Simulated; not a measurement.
# A thicker film of CsCaF3 (001), CsF faces from two thinner ones

In a field along its normal an insulating film takes a dipole p. Written as a length, p/(ε₀AE), it should grow by 1 − 1/ε for each ångström added.

How it was computed: unnamed code, plane waves with PAW datasets (the program's set soft_2), PBE; perovskite films relaxed at a bulk in-plane lattice constant near the measured one, then held in weak fields of both signs with a dipole correction (A is the cell's area, E the outer field).

| run | distance between the outer atoms (Å) | p/(ε₀AE) (Å) |
| --- | --- | --- |
| 2 units | 9.172 | 7.042 |
| 3 units | 13.788 | 9.679 |
| 5 units | 23.022 | ? |

Q: Estimate the withheld value from the rows shown.

Two rows fix a line: slope = (9.679 − 7.042) / (13.788 − 9.172) = 0.5713, intercept 1.8020. That slope means ε = 1/(1 − 0.5713) = 2.33. At 23.022 it gives 0.5713 × 23.022 + 1.8020 = 14.954 Å, beyond the rows fitted. Rounding of the rows alone allows about ±0.004 Å there; two rows can't show whether the line holds.

The run itself gives 14.954 Å: a miss of 0.000 Å, or 0.0 % of the value. The length is met to within 1 %, though ε is more sensitive than the length: the two thickest films give ε = 2.33.

**Limits.** This is the electronic response alone. A unit is one step of the cut along the normal (a plane, a pair of planes or a cell), and the layers relax along it, away from their bulk spacing where the functional's lattice constant differs from the one held.

Wall times in the study that this comes from, which may hold more runs than are used here, all on 4 threads of Arm Neoverse V1, shared host:

| run | level | formula | atoms | k-mesh | cutoff | runs | wall time |
| --- | --- | --- | --- | --- | --- | --- | --- |
| relaxation of atoms | PBE | Cs3Ca2F7 | 12 | 6×6×1 | 420 eV | 3 | 36 to 70 s each |
| SCF | PBE | Cs3Ca2F7 | 12 | 6×6×1 | 420 eV | 2 | 14 s each |
| relaxation of atoms | PBE | Cs4Ca3F10 | 17 | 6×6×1 | 420 eV | 1 | 1.7 min |
| SCF | PBE | Cs4Ca3F10 | 17 | 6×6×1 | 420 eV | 2 | 27 s each |
| relaxation of atoms and DOS | PBE | Cs6Ca5F16 | 27 | 6×6×1 | 420 eV | 1 | 4.3 min |
| SCF | PBE | Cs6Ca5F16 | 27 | 6×6×1 | 420 eV | 2 | 69 s each |
| relaxation of atoms | PBE | Cs6Ca5F16 | 27 | 6×6×1 | 420 eV | 2 | 3.3 to 3.4 min each |
| SCF and bands | PBE | CsCaF3 | 5 | 6×6×6 | 420 eV | 1 | 2.1 s |
| align-bands (post-processing) | PBE | Cs6Ca5F16 | 27 | – | – | 2 | 0.07 to 0.08 s each |
| SCF | HSE06 | CsCaF3 | 5 | 4×4×4 | 420 eV | 1 | 9.5 s |
